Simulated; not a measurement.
# From HSE06 to G0W0: MoSeO (2H monolayer (Janus))

How far does one-shot GW move the HSE06 gap of MoSeO (2H monolayer (Janus))?

Main program and level: unnamed code; HSE06, then G0W0 on it, plane waves, PAW.

### 1. Set-up

The cell holds 3 atoms: 1 Mo, 1 O and 1 Se. Its edges and angles: a = 3.009 Å, b = 3.009 Å, c = 28.900 Å, α = 90.0°, β = 90.0°, γ = 120.0°. Vacuum lies along c.

The structure was relaxed with LDA. The runs that relaxed it are not among those shown. The Coulomb interaction is cut off across the vacuum.

The logs state that the PAW files were generated under PBE.

### 2. HSE06 levels on the mesh and at listed points

HSE06 mixes in a quarter of exact exchange at short range.

This step: DFT, HSE06, plane waves, PAW; PAW set soft_1.

The input, input.yaml:

```yaml
crystal:
  lattice:
    - [3.0092173086, 0.0, 0.0]
    - [-1.5046086543, 2.6060586348, 0.0]
    - [0.0, 0.0, 28.9]
  atoms:
    - { symbol: Mo, position: [0.3333333333, 0.6666666667, 0.5115069025] }
    - { symbol: O, position: [0.6666666667, 0.3333333333, 0.5492521945] }
    - { symbol: Se, position: [0.6666666667, 0.3333333333, 0.4507478055] }
  periodic: [true, true, false]
kpoints:
  mp_grid: { grid: [6, 6, 1] }
  band_path:
    path:
      - [0.0, 0.0, 0.0]
      - [0.5, 0.0, 0.0]
      - [0.3333333333, 0.3333333333, 0.0]
      - [0.1111111111, 0.1111111111, 0.0]
    npoints: 1
hamiltonian:
  xc: hse06
  pseudopotentials: { kind: paw, paw: { folder: soft_1 } }
scf:
  occupations: { method: fixed }
  n_extra_bands: 5
  convergence: { dr2_threshold: 1.0e-10 }
output:
  eigenvalues: true
```

On the command line:

```sh
$ dft run input.yaml --threads 4 --pin off --max-ram 17510MiB --backend cpu --events-out ev --progress --plain --runs-dir out
```

Numbers of over 12 decimals in the logs are rounded to 6 here.

Log:

```text
scf.n_extra_bands = 5 over 18 filled bands (N_el = 36.0): the run solves 23 bands
Engine: dft, aarch64-unknown-linux-gnu
Pseudopotentials: kind: paw
Pseudopotential: Mo, paw, valence charge 14, recommended cutoff 420 eV (normal), soft_1/Mo.paw
Pseudopotential: O, paw, valence charge 6, recommended cutoff 420 eV (normal), soft_1/O.paw
Pseudopotential: Se, paw, valence charge 16, recommended cutoff 420 eV (normal), soft_1/Se.paw
Functional definition: HSE06
  parameter a = 0.25
  parameter omega = 0.11/bohr
  exchange = pbe_x - a*pbe_x_sr(omega) + a*exact_x_sr(omega)
  correlation = pbe_c
davidson cushion auto → on  (no smearing: the cushion is to keep the highest requested band from converging to the state above it; pin scf.eigensolver.cushion to override)
Crystal: 3 atoms, lattice volume = 226.639 Å³
Basis set: ecut = 420 eV, 4309 PW (Γ)
Bands: 23, of which v1, the nominal top of the filled ones, is band 18 counted from 1 (17 counted from 0)
Symmetry: 6 space group operations
Space group: P3m1 (ITA 156), of the structure as read, at distance tolerance 6.1e-5 Å
k-points: 7 of 36 (time reversal used)
Non-local potential: Mo, projectors of the file, l = 0: 3, l = 1: 2, l = 2: 2, l = 3: 1
Non-local potential: O, projectors of the file, l = 0: 2, l = 1: 2, l = 2: 1
Non-local potential: Se, projectors of the file, l = 0: 2, l = 1: 2, l = 2: 3, l = 3: 1
PAW form: soft (Blöchl's): semilocal exchange-correlation on the pseudo side does not see the compensation charge
PAW frozen core: Mo, regenerated for the run's functional, and the local potential with it (the file was generated under x = pbe(κ = 0.804, μ = 0.219515), c = pbe(β = 0.066725))
PAW frozen core: O, regenerated for the run's functional, and the local potential with it (the file was generated under x = pbe(κ = 0.804, μ = 0.219515), c = pbe(β = 0.066725))
PAW frozen core: Se, regenerated for the run's functional, and the local potential with it (the file was generated under x = pbe(κ = 0.804, μ = 0.219515), c = pbe(β = 0.066725))
PAW one-centre angular grid: Mo, 590 points (default); XC on 64 Gauss nodes
PAW one-centre angular grid: O, 110 points (default); XC on 96 Gauss nodes
PAW one-centre angular grid: Se, 590 points (default); XC on 64 Gauss nodes
Initial density: superposition of atomic densities (neutral atoms: chi_scale 0, normalization atom)
Initial wavefunctions: pseudopotential atomic-orbital guess
Functional: x = pbe(κ = 0.804, μ = 0.219515), c = pbe(β = 0.066725), warm-up for x = pbe(κ = 0.804, μ = 0.219515) + 0.25 (exact − pbe) at short range (hse, ω = 0.207870 Å⁻¹), c = pbe(β = 0.066725); HSE06 as pw.x's `hse` composes it (authors' and Libxc's form: `xc: wpbeh`)
iter 1 solved again at ethr=3.56e-2 eV; its pass at ethr=1.00e-1 eV (dr2=1.28e1 eV) is discarded
SCF iter   1: F=—  HF=-10996.390846 eV  |F-HF|=—  |Δ(HF+E_count)|=         —  Δρ=6.76e-2  dr2=1.27e1  ethr=3.56e-2  ⟨swp⟩=2.1  Hψ=849  notcnv=0
preconditioner: auto → none  [insulator: Δε(μ)=1.995 eV  Ē_g=11.656 eV  n_scr=18 (ndim 8)  ℏωp=10.5 eV  f_vac=0.775]
SCF iter   2: F=—  HF=-11000.011088 eV  |F-HF|=—  |Δ(HF+E_count)|=    3.62e0  Δρ=1.41e-1  dr2=9.65e1  ethr=3.54e-2  ⟨swp⟩=5.3  Hψ=468  notcnv=0  defer=2  recentre
SCF iter   3: F=—  HF=-10995.092232 eV  |F-HF|=—  |Δ(HF+E_count)|=    4.92e0  Δρ=3.98e-2  dr2=1.28e1  ethr=3.54e-2  ⟨swp⟩=4.1  Hψ=464  notcnv=0  defer=1
SCF iter   4: F=—  HF=-10993.732606 eV  |F-HF|=—  |Δ(HF+E_count)|=    1.36e0  Δρ=2.32e-2  dr2=1.92e0  ethr=3.54e-2  ⟨swp⟩=2.0  Hψ=357  notcnv=0
iter 5 solved again at ethr=2.65e-4 eV; its pass at ethr=5.32e-3 eV (dr2=9.54e-2 eV) is discarded
SCF iter   5: F=—  HF=-10993.422170 eV  |F-HF|=—  |Δ(HF+E_count)|=   3.10e-1  Δρ=9.88e-3  dr2=9.10e-2  ethr=2.65e-4  ⟨swp⟩=3.9  Hψ=795  notcnv=0  defer=4
SCF iter   6: F=—  HF=-10993.413073 eV  |F-HF|=—  |Δ(HF+E_count)|=   9.10e-3  Δρ=2.62e-3  dr2=7.57e-2  ethr=2.53e-4  ⟨swp⟩=3.4  Hψ=444  notcnv=0
SCF iter   7: F=—  HF=-10993.408078 eV  |F-HF|=—  |Δ(HF+E_count)|=   5.00e-3  Δρ=1.84e-3  dr2=2.74e-2  ethr=2.10e-4  ⟨swp⟩=2.0  Hψ=357  notcnv=0
SCF iter   8: F=—  HF=-10993.404805 eV  |F-HF|=—  |Δ(HF+E_count)|=   3.27e-3  Δρ=6.46e-4  dr2=2.62e-3  ethr=7.60e-5  ⟨swp⟩=2.3  Hψ=359  notcnv=0
[...]
SCF 1 stopped early in 9 iterations: F = -10993.404464 eV  dr2 = 4.30e-5
  greatest PAW one-centre occupation: 1.000 electrons in one spin orbital (limit 2), on the Se atom at site 2 (counted from 0), in its partial waves of l = 2
Initial density: handed on by an earlier stage of this run
Initial wavefunctions: those handed on with the density
Functional: x = pbe(κ = 0.804, μ = 0.219515) + 0.25 (exact − pbe) at short range (hse, ω = 0.207870 Å⁻¹), c = pbe(β = 0.066725); HSE06 as pw.x's `hse` composes it (authors' and Libxc's form: `xc: wpbeh`)
Exchange kernel: α = 0.2500, screened, ω = 0.2079 Å⁻¹, Wigner–Seitz truncation, v(0) = 1042.7885 eV·Å³, q-mesh 6×6×1, nearest image of the exchange supercell L = 18.06 Å, pair-density grid 15×15×135, without the augmentation charges, whose exchange is taken in its separable form by FFT convolution over the k-point mesh (sized by the pseudopotential files, 18×18×200 at the most), smooth part of the exact exchange by density-matrix convolution
Frozen-core exchange: fock
[...]
preconditioner: auto → none  [insulator: Δε(μ)=1.623 eV  Ē_g=11.764 eV  n_scr=18 (ndim 8)  ℏωp=10.5 eV  f_vac=0.785]
[...]
SCF 2 stopped early in 9 iterations: F = -10996.459381 eV  dr2 = 1.22e-6
hybrid outer 1: dexx = +1.261e-2 eV, tail = 6.93e-5 eV
Exchange kernel: α = 0.2500, screened, ω = 0.2079 Å⁻¹, Wigner–Seitz truncation, v(0) = 1042.7885 eV·Å³, q-mesh 6×6×1, nearest image of the exchange supercell L = 18.06 Å, pair-density grid 15×15×135, without the augmentation charges, whose exchange is taken in its separable form by FFT convolution over the k-point mesh (sized by the pseudopotential files, 18×18×200 at the most), smooth part of the exact exchange by density-matrix convolution
Frozen-core exchange: fock
[...]
preconditioner: auto → none  [insulator: Δε(μ)=1.457 eV  Ē_g=11.603 eV  n_scr=18 (ndim 8)  ℏωp=10.5 eV  f_vac=0.786]
SCF iter   2: F=—  HF=-10996.459450 eV  |F-HF|=—  |Δ(HF+E_count)|=   1.04e-6  Δρ=1.24e-5  dr2=3.10e-7  ethr=2.88e-9  ⟨swp⟩=4.9  Hψ=637  notcnv=0
iter 3 solved again at ethr=4.13e-11 eV; its pass at ethr=6.07e-10 eV (dr2=1.49e-8 eV) is discarded
SCF iter   3: F=—  HF=-10996.459450 eV  |F-HF|=—  |Δ(HF+E_count)|=   3.77e-8  Δρ=4.88e-6  dr2=1.01e-7  ethr=4.13e-11  ⟨swp⟩=2.7  Hψ=778  notcnv=0
SCF iter   4: F=—  HF=-10996.459450 eV  |F-HF|=—  |Δ(HF+E_count)|=   5.41e-7  Δρ=5.03e-6  dr2=1.55e-7  ethr=4.13e-11  ⟨swp⟩=5.7  Hψ=657  notcnv=0  defer=4
SCF iter   5: F=—  HF=-10996.459450 eV  |F-HF|=—  |Δ(HF+E_count)|=   1.81e-8  Δρ=1.85e-6  dr2=3.69e-8  ethr=4.13e-11  ⟨swp⟩=5.0  Hψ=505  notcnv=0
SCF iter   6: F=—  HF=-10996.459450 eV  |F-HF|=—  |Δ(HF+E_count)|=   3.63e-9  Δρ=6.28e-7  dr2=3.52e-9  ethr=4.13e-11  ⟨swp⟩=3.0  Hψ=387  notcnv=0
SCF iter   7: F=—  HF=-10996.459450 eV  |F-HF|=—  |Δ(HF+E_count)|=   1.28e-8  Δρ=8.08e-7  dr2=8.73e-10  ethr=3.95e-12  ⟨swp⟩=5.7  Hψ=559  notcnv=0  defer=5
SCF iter   8: F=—  HF=-10996.459450 eV  |F-HF|=—  |Δ(HF+E_count)|=  3.18e-10  Δρ=1.90e-7  dr2=2.78e-10  ethr=1.98e-12  ⟨swp⟩=3.0  Hψ=367  notcnv=0  defer=3
SCF iter   9: F=—  HF=-10996.459450 eV  |F-HF|=—  |Δ(HF+E_count)|=  7.44e-10  Δρ=2.82e-7  dr2=2.64e-10  ethr=1.13e-12 (applied; sched 1.00e-12)  ⟨swp⟩=7.1  Hψ=463  notcnv=0
SCF iter  10: F=-10996.459450 eV  HF=-10996.459450 eV  |F-HF|=9.09e-12  |Δ(HF+E_count)|=  6.18e-11  Δρ=3.49e-8  dr2=1.16e-11  ethr=1.00e-12  ⟨swp⟩=2.4  Hψ=361  notcnv=0
SCF 3 converged in 10 iterations: F = -10996.459450 eV  dr2 = 1.16e-11
hybrid outer 2: dexx = +7.744e-7 eV, tail = 2.38e-8 eV, Δε = 2.28e-3 eV (about 6.84e-5 eV left of the loop's levels)
NSCF: frozen V_eff on 4 k-points
hybrid SCF converged: 2 outer / 19 inner (+9 warm-up), last move |dexx| = 7.74e-7 eV, tail = 2.38e-8 eV
Stability not checked: this state was not tested for a lower state beside it, because the functional holds exact exchange (a hybrid, or Hartree-Fock), whose exchange loop this test does not read (fock_operator; see scf.lower_state_search)
Free energy (F): -10996.459450 eV
Frozen-core exchange: fock
Harris-Foulkes:  -10996.459450 eV  (|F-HF|=9.09e-12)
Internal energy: -10996.459450 eV  (E = F + TS)
E sigma→0 (E₀):  -10996.459450 eV
Fermi energy:    -5.733980 eV
--- Per-component energies (eV) ---
  E_band       = -1231.472766
  E_kinetic    = 702.938213
  E_local      = -90962.182781  (includes V_loc(G=0)·N_el)
  E_nonlocal   = -159.954353
  E_hartree    = 45032.763626
  E_xc         = -268.683053
  E_vxc        = -321.323500  (∫ρ·V_xc dr)
  E_exx        = -129.384010  (= α·E_x^exact, valence–valence)
  E_paw        = -5439.354602  (= ΣΔE_a)
  E_vpaw       = -297.710302  (= ΣTr[D̂ρ^β])
  E_aug_tail   = 0.000421  (compensation charges beyond the density's cutoff)
  E_ewald      = 40228.933969
  E_core_change = -1.536880  (= ΣΔE_core)
  E_smearing   = -0.000000  (= −TS)
  E_closure    = -0.000000  (closes the sum)
  Σ components = -10996.459450   (vs F -10996.459450, Δ=3.64e-12)
--- Band table (eV; the first three rows and the last of 7) ---
  k-point 0: bands = [... 14 lower, -10.1470, -7.5984, -7.5984, -5.7340, -2.7190, -2.7190, -1.7809, -1.7809, ... 1 higher]
  k-point 1: bands = [... 14 lower, -9.9788, -8.6476, -7.9028, -6.3331, -3.3823, -2.7727, -2.4246, -1.5856, ... 1 higher]
  k-point 2: bands = [... 14 lower, -11.2890, -9.2797, -7.9087, -7.2974, -3.8135, -3.1195, -1.8656, -0.9003, ... 1 higher]
  k-point 6: bands = [... 14 lower, -11.4055, -10.4855, -9.2971, -7.0034, -4.2774, -2.6263, -1.5858, -0.9062, ... 1 higher]
  the weakly bound empty levels are not read free of the cell's end (exact_exchange)
```

Elapsed: 55 s, on 4 threads of Arm Neoverse V1, shared host; peak memory 2.8 GiB.

The column dr2 measures how far the density is from self-consistency, as an energy; F and HF (Harris–Foulkes) agree once it is small.

This step gave:

```
gap                             : 1.457 eV
valence top at                  : Γ
conduction bottom at            : K
least direct gap                : 2.726 eV
cell height                     : 28.9 Å
thickness between outer atoms   : 2.847 Å
ionisation potential (top face) : 7.009 eV
electron affinity (top face)    : 5.552 eV
exact-exchange fraction         : 0.25
```

Over mesh and listed points the gap is 1.457 eV, from k = Γ to k = (0.333, 0.333, 0.000). The least direct gap found is 2.726 eV, at k = (0.333, 0.333, 0.000). The program's warnings for this run: metallic iterate.

(Continued in part 2 of 2.)

[Paths, hosts, dates, memory and timing lines, banners, echoed tables and standing remarks are left out of the program output.]

[Logs are printed without paths, hosts, clocks, repeated set-up lines and the standing remarks that a program may print on its own settings, such as how far it seeks lower states.]

[Runs of the session that timed out or met a known fault of the program may be left out.]

[Cells called generated may have been cut or substituted from an entry of the Crystallography Open Database or the Materials Project.]

[Hosts, paths, dates, database ids (printed as entryN), source tags and the programs' standing remarks are cut or masked in the printed files.]
